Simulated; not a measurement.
**Quasiparticle gap of P (honeycomb bilayer)**

Aim: the quasiparticle gap of P (honeycomb bilayer), starting from PBE.

Program: an electronic-structure code. Level of theory: PBE, then G0W0 on it, plane waves, PAW. Results are calculated unless marked as measured.

### Step 1. The structure

The cell holds 4 atoms: 4 P. Its edges and angles: a = 3.280 Å, b = 3.280 Å, c = 38.800 Å, α = 90.0°, β = 90.0°, γ = 120.0°. Regions: layer 1 (P-hc), 2 atoms (2 P); layer 2 (P-hc), 2 atoms (2 P). Vacuum lies along c.

The start is a generated structure, not a measured one. At the settings of the band run the largest force is still 0.10 eV/Å. The Coulomb interaction is cut off across the vacuum.

### Step 2. Relaxing the structure

A relaxation at this level of theory: leftover forces would pass straight into the levels.

This step: DFT, PBE-D3(BJ), plane waves, PAW; PAW set soft_1.

The input, input.yaml:

```yaml
crystal:
  lattice:
    - [3.28, 0.0, 0.0]
    - [-1.64, 2.8405633244, 0.0]
    - [0.0, 0.0, 38.8]
  atoms:
    - { symbol: P, position: [0.3333333333, 0.6666666667, 0.4574742268] }
    - { symbol: P, position: [0.6666666667, 0.3333333333, 0.4255154639] }
    - { symbol: P, position: [0.6666666667, 0.3333333333, 0.5744845361] }
    - { symbol: P, position: [0.0, 0.0, 0.5425257732] }
  periodic: [true, true, false]
kpoints:
  mp_grid: { grid: [9, 9, 1] }
hamiltonian:
  xc: pbe
  dispersion: d3bj
  pseudopotentials: { kind: paw, paw: { folder: soft_1 } }
scf:
  occupations: { method: fermi_dirac, width: 0.02 }
relax:
  f_tol: 0.01
  max_steps: 100
  cell: {}
```

Command:

```bash
$ dft run input.yaml --threads 3 --pin off --max-ram 92160MiB --backend cuda --events-out ev --progress --plain --runs-dir out --devices 1 --max-vram 13GiB
```

Numbers of over 12 decimals in the logs are rounded to 6 here.

The log of the run:

```text
GPUs: using 1 of 1 available (devices: 1).
Engine: dft, x86_64-unknown-linux-gnu
Pseudopotentials: kind: paw
Pseudopotential: P, paw, valence charge 5, recommended cutoff 420 eV (normal), soft_1/P.paw
Functional definition: PBE
  parameter kappa = 0.804
  parameter beta = 0.066725
  exchange = pbe_x(kappa = kappa, mu = beta*pi^2/3)
  correlation = pbe_c(beta = beta)
device memory: the entry about to start is reckoned to put 1.4 GiB on a device that reports 48.5 GiB free (of which the cap on the GPU budget leaves the run 13.0 GiB)
GPU FFT provider: cuFFT
GPU libraries: cuBLAS 13.8.2, cuFFT 12.4.0, cuSOLVER 12.3.4
Crystal: 4 atoms, lattice volume = 361.501 Å³
Basis set: ecut = 420 eV, 7185 PW (Γ), exchange–correlation on 48×48×540 points (8 copies of the dense FFT grid, shifted against one another)
Bands: 14, of which v1, the nominal top of the filled ones, is band 10 counted from 1 (9 counted from 0)
Symmetry: 12 space group operations
Space group: P-3m1 (ITA 164), of the structure as read, at distance tolerance 7.1e-5 Å
k-points: 12 of 81
Non-local potential: P, projectors of the file, l = 0: 2, l = 1: 2, l = 2: 1
PAW form: soft (Blöchl's): semilocal exchange-correlation on the pseudo side does not see the compensation charge
PAW one-centre angular grid: P, 110 points (default); XC on 64 Gauss nodes
Initial density: superposition of atomic densities (neutral atoms: chi_scale 0, normalization atom)
Initial wavefunctions: pseudopotential atomic-orbital guess
GPU buffer pool allocated for 155520 grid points (all kernels)
GPU transforms: local potential and band sums: pruned to the plane-wave sphere, on 24×24×270
Functional: x = pbe(κ = 0.804, μ = 0.219515), c = pbe(β = 0.066725)
SCF iter   1: F=—  HF=-3023.824227 eV  |F-HF|=—  |Δ(HF+E_count)|=         —  Δρ=1.77e-2  dr2=8.38e-1  ethr=3.10e-3  ⟨swp⟩=15.7  Hψ=2026  notcnv=0
preconditioner: auto → Resta (q_TF=auto, 1.684 Å⁻¹)  ε∞=2.0  [insulator: Δε(μ)=1.173 eV  Ē_g=8.861 eV  σ=0.020 eV  W_gap=1.00  n_scr=20 (ndim 8)  ℏωp=8.7 eV  f_vac=0.729  D(μ)=0.00/eV (n_scr^D=0)  ε∞_Penn≈2.0  vacuum switching on, ρ_ref=5.7e-3 e/Å³]
SCF iter   2: F=—  HF=-3023.666310 eV  |F-HF|=—  |Δ(HF+E_count)|=   1.58e-1  Δρ=9.14e-3  dr2=2.18e-1  ethr=3.10e-3  ⟨swp⟩=1.1  Hψ=274  notcnv=0
SCF iter   3: F=—  HF=-3023.638460 eV  |F-HF|=—  |Δ(HF+E_count)|=   2.78e-2  Δρ=1.47e-3  dr2=4.02e-2  ethr=1.09e-3  ⟨swp⟩=3.4  Hψ=386  notcnv=0
SCF iter   4: F=—  HF=-3023.632297 eV  |F-HF|=—  |Δ(HF+E_count)|=   6.16e-3  Δρ=8.52e-4  dr2=2.99e-3  ethr=2.01e-4  ⟨swp⟩=3.6  Hψ=381  notcnv=0
SCF iter   5: F=—  HF=-3023.634305 eV  |F-HF|=—  |Δ(HF+E_count)|=   2.01e-3  Δρ=1.01e-3  dr2=6.11e-3  ethr=1.49e-5  ⟨swp⟩=4.2  Hψ=502  notcnv=0  defer=1
SCF iter   6: F=—  HF=-3023.631927 eV  |F-HF|=—  |Δ(HF+E_count)|=   2.38e-3  Δρ=9.11e-5  dr2=9.94e-5  ethr=1.49e-5  ⟨swp⟩=3.4  Hψ=496  notcnv=0
SCF iter   7: F=—  HF=-3023.631931 eV  |F-HF|=—  |Δ(HF+E_count)|=   4.41e-6  Δρ=2.34e-5  dr2=8.61e-6  ethr=4.97e-7  ⟨swp⟩=3.8  Hψ=443  notcnv=0
SCF iter   8: F=-3023.631930 eV  HF=-3023.631930 eV  |F-HF|=3.85e-9  |Δ(HF+E_count)|=   1.26e-6  Δρ=3.32e-6  dr2=4.66e-8  ethr=5.00e-10  ⟨swp⟩=6.6  Hψ=1147  notcnv=0
SCF 1 converged in 8 iterations: F = -3023.631930 eV  dr2 = 4.66e-8
  greatest PAW one-centre occupation: 0.817 electrons in one spin orbital (limit 2), on the P atom at site 3 (counted from 0), in its partial waves of l = 0
relax step   1: F+E_penalty+E_count = -3023.63192976 eV  Δ(F+E_penalty+E_count) = +0.000e0 eV  max|allowed force component| = 3.941e-2 eV/Å  Δτ_max = 0.0000 Å  P = -1.151 N/m  Ω = 361.501 Å³  fix = [c, alpha, beta]  reactions: c -0.000 N/m  (8 SCF iters, dr2 threshold 1.00e-7 eV, accepted)
[...]
relax step   2: F+E_penalty+E_count = -3023.63447664 eV  Δ(F+E_penalty+E_count) = -2.547e-3 eV  max|allowed force component| = 1.644e-1 eV/Å  Δτ_max = 0.0220 Å  P = -0.180 N/m  Ω = 356.962 Å³  energy of the carried Pulay correction = +3.825e-5 eV  fix = [c, alpha, beta]  reactions: c -0.000 N/m  (6 SCF iters, dr2 threshold 4.00e-7 eV, accepted)
[...]
relax step   3: F+E_penalty+E_count = -3023.63634791 eV  Δ(F+E_penalty+E_count) = -1.871e-3 eV  max|allowed force component| = 5.593e-3 eV/Å  Δτ_max = 0.0445 Å  P = +0.033 N/m  Ω = 356.457 Å³  energy of the carried Pulay correction = +4.254e-5 eV  fix = [c, alpha, beta]  reactions: c +0.000 N/m  (6 SCF iters, dr2 threshold 4.00e-7 eV, accepted)
[...]
relax step   4: F+E_penalty+E_count = -3023.63630829 eV  Δ(F+E_penalty+E_count) = +3.962e-5 eV  max|allowed force component| = 5.619e-3 eV/Å  Δτ_max = 0.0000 Å  P = +0.031 N/m  Ω = 356.457 Å³  fix = [c, alpha, beta]  reactions: c +0.000 N/m  stress off target by 3.13e-2 N/m on what of the cell is left free  SCF on the basis re-selected at this cell (its energy is not comparable with the rows above)  (6 SCF iters)
basis re-selected at this cell: Δ(F+E_penalty+E_count) = +3.962e-5 eV, ΔP = -0.001 N/m vs the last step (what re-selecting the basis moved, of the pressure what is left beyond the Pulay correction that the steps carried, after the strain that the cell walked since its last selection, with what the two solves' SCF thresholds leave and, on support functions, any second-order correction that the steps lacked; it is no m [...]
SCF converged after 6 iterations
Free energy (F): -3023.636308 eV
Harris-Foulkes:  -3023.636308 eV  (|F-HF|=1.82e-11)
Internal energy: -3023.636308 eV  (E = F + TS)
E sigma→0 (E₀):  -3023.636308 eV
Fermi energy:    -5.023064 eV
--- Per-component energies (eV) ---
  E_band       = -228.450308
  E_kinetic    = 271.956920
  E_local      = -27460.910279  (includes V_loc(G=0)·N_el)
  E_nonlocal   = 130.831849
  E_hartree    = 13551.043455
  E_xc         = -289.742541
  E_vxc        = -241.541231  (∫ρ·V_xc dr)
  E_paw        = -2232.692467  (= ΣΔE_a)
  E_vpaw       = -30.874533  (= ΣTr[D̂ρ^β])
  E_aug_tail   = -0.000001  (compensation charges beyond the density's cutoff)
  E_ewald      = 13006.936245
  E_disp       = -1.059489  (pairwise vdW)
  E_smearing   = -0.000000  (= −TS)
  E_closure    = 0.000000  (closes the sum)
  Σ components = -3023.636308   (vs F -3023.636308, Δ=0.00e0)
--- Forces (eV/Å), atoms counted from 1 ---
  atom   1  P      0.00000000    -0.00000000     0.00561925
  atom   2  P      0.00000000     0.00000000    -0.00292936
  atom   3  P      0.00000000    -0.00000000     0.00292936
  atom   4  P      0.00000000     0.00000000    -0.00561925
  max |Σ_I F_I| component: 3.70e-17 eV/Å
--- 2D stress c σ (N/m, compression-positive) ---
        0.031255      -0.000000       0.000000
       -0.000000       0.031255      -0.000000
        0.000000      -0.000000       0.000000
  P = ½ c Tr σ = 0.0313 N/m
--- Band table (eV; the first three rows and the last of 12) ---
  k-point 0: bands = [... 6 lower, -6.2515, -6.2478, -6.2478, -5.7854, -2.2627, -2.2627, -2.2561, -2.1734]
  k-point 1: bands = [... 6 lower, -7.1467, -6.6866, -6.6591, -5.7038, -2.7699, -2.6829, -1.7360, -1.6288]
  k-point 2: bands = [... 6 lower, -7.4592, -7.4205, -6.8190, -5.6710, -3.6841, -3.6334, -1.0045, -1.0006]
  k-point 11: bands = [... 6 lower, -8.0312, -8.0020, -8.0020, -7.8414, -4.0566, -4.0566, -1.3398, -0.6589]
--- Relaxed structure (3 steps of the walk, 3 accepted, 1 SCFs on fresh bases) ---
  F+E_penalty+E_count = -3023.63630829 eV   max|allowed force component| = 5.619e-3 eV/Å   (the final SCF, on the basis selected at the relaxed cell)
  cell:  # Å, volume = 356.4571 Å³
    - [3.257035, 0.0, 0]
    - [-1.628518, 2.820675, 0]
    - [0, 0, 38.8]
  atoms:
    - { symbol: P, position: [0.333333, 0.666667, 0.456894] }
    - { symbol: P, position: [0.666667, 0.333333, 0.424863] }
    - { symbol: P, position: [0.666667, 0.333333, 0.575137] }
    - { symbol: P, position: [3.1925123328453938e-18, 1.3877787809430044e-17, 0.543106] }
```

Wall time 9.3 s (1 × NVIDIA H100 80GB HBM3 (shared by 6 runs) with 3 threads of AMD EPYC 7R13 (Zen 3), shared host); peak memory 0.97 GiB; 6.7 s of CPU time.

Step by step:

| step | energy less that of the first step (eV) | largest force component (eV/Å) | volume (Å³) |
| --- | --- | --- | --- |
| 1 | 0.0000 | 0.0394 | 361.50 |
| 2 | -0.0025 | 0.1644 | 356.96 |
| 3 | -0.0044 | 0.0056 | 356.46 |
| 4* | -0.0044 | 0.0056 | 356.46 |

Relaxation steps marked * repeat the geometry before them on a plane-wave basis chosen anew for their cell, so energy and pressure can jump there.

Forces are held to the 12 operations that the run works with; a distortion that breaks them can't arise in this run.

| cell as run | before | after | change |
| --- | --- | --- | --- |
| a (Å) | 3.280 | 3.257 | -0.7 % |
| b (Å) | 3.280 | 3.257 | -0.7 % |

The atoms that moved most (Å, along periodic axes as changes of fractional coordinates times the final cell, across vacuum about the mean position):

```
atom     dx     dy      dz  length
  P2  0.000  0.000  -0.025   0.025
  P3  0.000  0.000   0.025   0.025
  P1  0.000  0.000  -0.023   0.023
  P4  0.000  0.000   0.023   0.023
```

The relaxed structure:

```xyz
4
Lattice="3.2570 0.0000 0.0000 -1.6285 2.8207 0.0000 0.0000 0.0000 38.8000" Properties=species:S:1:pos:R:3
P     0.0000    1.8805   17.7275
P     1.6285    0.9402   16.4847
P     1.6285    0.9402   22.3153
P     0.0000    0.0000   21.0725
```

### Step 3. The PBE band structure

Levels along a band path, at the cheap level, show where the edges lie and whether the meshes to come will hold them.

This step: DFT, PBE, plane waves, PAW; PAW set soft_1.

The cell differs from the one that the last finished run ended in (c 38.800 → 34.900 Å).

The input, input.yaml:

```yaml
crystal:
  lattice:
    - [3.2570351204, 0.0, 0.0]
    - [-1.6285175602, 2.8206751553, 0.0]
    - [0.0, 0.0, 34.9]
  atoms:
    - { symbol: P, position: [0.3333333333, 0.6666666667, 0.4520772583] }
    - { symbol: P, position: [0.6666666667, 0.3333333333, 0.4164669855] }
    - { symbol: P, position: [0.6666666667, 0.3333333333, 0.5835330145] }
    - { symbol: P, position: [0.0, 0.0, 0.5479227417] }
  periodic: [true, true, false]
kpoints:
  mp_grid: { grid: [6, 6, 1] }
  band_path:
    path:
      - [0, 0, 0]
      - [0.5, 0, 0]
      - [0.3333333333333, 0.3333333333333, 0]
      - [0, 0, 0]
    npoints: 10
hamiltonian:
  xc: pbe
  pseudopotentials: { kind: paw, paw: { folder: soft_1 } }
scf:
  occupations: { method: fermi_dirac, width: 0.02 }
  n_extra_bands: 5
output:
  eigenvalues: true
  forces: true
  stress: true
  write_density: true
  write_potential: true
  elf: true
  volumetric_format: npy
```

The log of the run:

```text
[...]
GPUs: using 1 of 1 available (devices: 1).
[...]
GPU FFT provider: cuFFT
GPU libraries: cuBLAS 13.8.2, cuFFT 12.4.0, cuSOLVER 12.3.4
Crystal: 4 atoms, lattice volume = 320.628 Å³
Basis set: ecut = 420 eV, 6381 PW (Γ), exchange–correlation on 48×48×480 points (8 copies of the dense FFT grid, shifted against one another)
Bands: 15, of which v1, the nominal top of the filled ones, is band 10 counted from 1 (9 counted from 0)
Symmetry: 12 space group operations
[...]
k-points: 7 of 36
[...]
GPU buffer pool allocated for 138240 grid points (all kernels)
[...]
SCF iter   1: F=—  HF=-3022.735599 eV  |F-HF|=—  |Δ(HF+E_count)|=         —  Δρ=1.91e-2  dr2=8.79e-1  ethr=3.10e-3  ⟨swp⟩=16.0  Hψ=1329  notcnv=0
[...]
SCF iter  10: F=-3022.528814 eV  HF=-3022.528814 eV  |F-HF|=3.79e-8  |Δ(HF+E_count)|=   5.40e-8  Δρ=2.62e-6  dr2=4.85e-8  ethr=5.00e-10  ⟨swp⟩=24.9  Hψ=1319  notcnv=0
SCF 1 converged in 10 iterations: F = -3022.528814 eV  dr2 = 4.85e-8
[...]
NSCF: frozen V_eff on 31 k-points, pencils in batches of 32, up to order 68
SCF converged after 10 iterations
Free energy (F): -3022.528814 eV
[...]
Internal energy: -3022.528814 eV  (E = F + TS)
E sigma→0 (E₀):  -3022.528814 eV
Fermi energy:    -5.030250 eV
[...]
--- Forces (eV/Å), atoms counted from 1 ---
  atom   1  P      0.00000000    -0.00000000    -0.09965915
  atom   2  P      0.00000000     0.00000000    -0.04008359
  atom   3  P      0.00000000    -0.00000000     0.04008359
  atom   4  P     -0.00000000     0.00000000     0.09965915
  max |Σ_I F_I| component: 1.39e-17 eV/Å
--- 2D stress c σ (N/m, compression-positive) ---
        2.241838       0.000000       0.000000
        0.000000       2.241838       0.000000
        0.000000       0.000000       0.000000
  P = ½ c Tr σ = 2.2418 N/m
--- Band table (eV; the first three rows and the last of 7) ---
  k-point 0: bands = [... 6 lower, -6.2425, -6.2388, -6.2388, -5.7799, -2.2557, -2.2557, -2.2480, -2.1652, ... 1 higher]
  k-point 1: bands = [... 6 lower, -7.0634, -7.0289, -6.9921, -5.6465, -3.2161, -3.1645, -1.3052 (-1.3052°), -1.1678, ... 1 higher]
  k-point 2: bands = [... 6 lower, -8.0827, -8.0398, -6.7847, -6.1886, -4.4141, -3.9723, -2.4184, -1.6336, ... 1 higher]
  k-point 6: bands = [... 6 lower, -8.0246, -7.9959, -7.9959, -7.8347, -4.0508, -4.0508, -1.3349, -0.6537, ... 1 higher]
  ° read free of the cell's end (the report's vacuum.weakly_bound_levels)
```

Elapsed: 5.4 s, on 1 × NVIDIA H100 80GB HBM3 (shared by 6 runs) with 3 threads; peak memory 0.97 GiB.

The column dr2 measures how far the density is from self-consistency, as an energy; F and HF (Harris–Foulkes) agree once it is small.

Numbers from this step:

```yaml
filled_bands: 10
gap: 1.181 eV
valence_top_at: k = (0.133, 0.133, 0.000)
conduction_bottom_at: k = (0.350, 0.000, 0.000)
least_direct_gap: 1.698 eV
cell_height: 34.9 Å
thickness_between_outer_atoms: 5.831 Å
ionisation_potential_top_face: 5.630 eV
electron_affinity_top_face: 4.449 eV
```

The gap is indirect, with the least direct gap 0.52 eV higher.

The electronic bands at the labelled points (eV, zero at the top of the highest nominally filled band):

```
  point  band 7  band 8  band 9  band 10  band 11  band 12  band 13  band 14
      Γ   -0.61   -0.61   -0.61    -0.15     3.37     3.37     3.38     3.46
halfway   -2.00   -1.96   -1.11    -0.10     1.71     1.85     4.25     4.72
      M   -2.83   -2.79   -2.27    -1.62     1.38     1.57     2.37     3.53
halfway   -3.15   -3.13   -2.12    -1.62     2.00     2.80     3.61     3.76
      K   -2.39   -2.37   -2.37    -2.20     1.58     1.58     4.30     4.98
halfway   -3.32   -3.28   -1.00    -0.13     2.79     3.29     3.69     3.80
      Γ   -0.61   -0.61   -0.61    -0.15     3.37     3.37     3.38     3.46
```

ELF in the ca plane at fractional y = 0.333, with atoms of P within 0.2 Å of it. It is the smooth field of the valence electrons, not physical close to the nuclei.

Ten even steps from '0' (0.00) to '9' (0.97), each cell a mean:
```
00000000146888777654210023457777887531000000
00000001479998225531000001246524999863000000
00000002579997003421000000135202999973100000
00000001368998336531100001246535999852000000
00000000136788777654310023467777887520000000
00000000001234456667630147666654332100000000
00000000000001235667740157765431100000000000
00000000001344566666630146666655432100000000
```
Columns run along c (16.0 Å, from fractional 0.27 to 0.73 of the cell), rows up along a (3.3 Å). Atoms in or near the plane, at fractional coordinates: P at (0.42, 0.67), P at (0.58, 0.67).

Electrostatic potential energy in the ca plane at fractional y = 0.333, with atoms of P within 0.2 Å of it. With pseudopotentials it is smooth inside the atoms' cores, unlike the true potential.

Ten even steps from '0' (-53 eV) to '9' (0 eV), each cell a mean:
```
99999999999986457889999999988645799999999999
99999999999972003799999999986100489999999999
99999999999960001799999999985000289999999999
99999999999972003799999999986200489999999999
99999999999987557889999999888656899999999999
99999999999999888778999998878888999999999999
99999999999999988778999998777899999999999999
99999999999999888878999998878888999999999999
```
Columns run along c (16.0 Å, from fractional 0.27 to 0.73 of the cell; values clipped at the 3rd and 97th percentile), rows up along a (3.3 Å). Atoms in or near the plane, at fractional coordinates: P at (0.42, 0.67), P at (0.58, 0.67).

[end of part 1 of 2]

[Paths, hosts, dates, memory and timing lines, banners, echoed tables and standing remarks are left out of the program output.]

[Logs are printed without paths, hosts, clocks, repeated set-up lines and the standing remarks that a program may print on its own settings, such as how far it seeks lower states.]

[Runs of the session that timed out or met a known fault of the program may be left out.]

[Cells called generated may have been cut or substituted from an entry of the Crystallography Open Database or the Materials Project.]

[Hosts, paths, dates, database ids (printed as entryN), source tags and the programs' standing remarks are cut or masked in the printed files.]
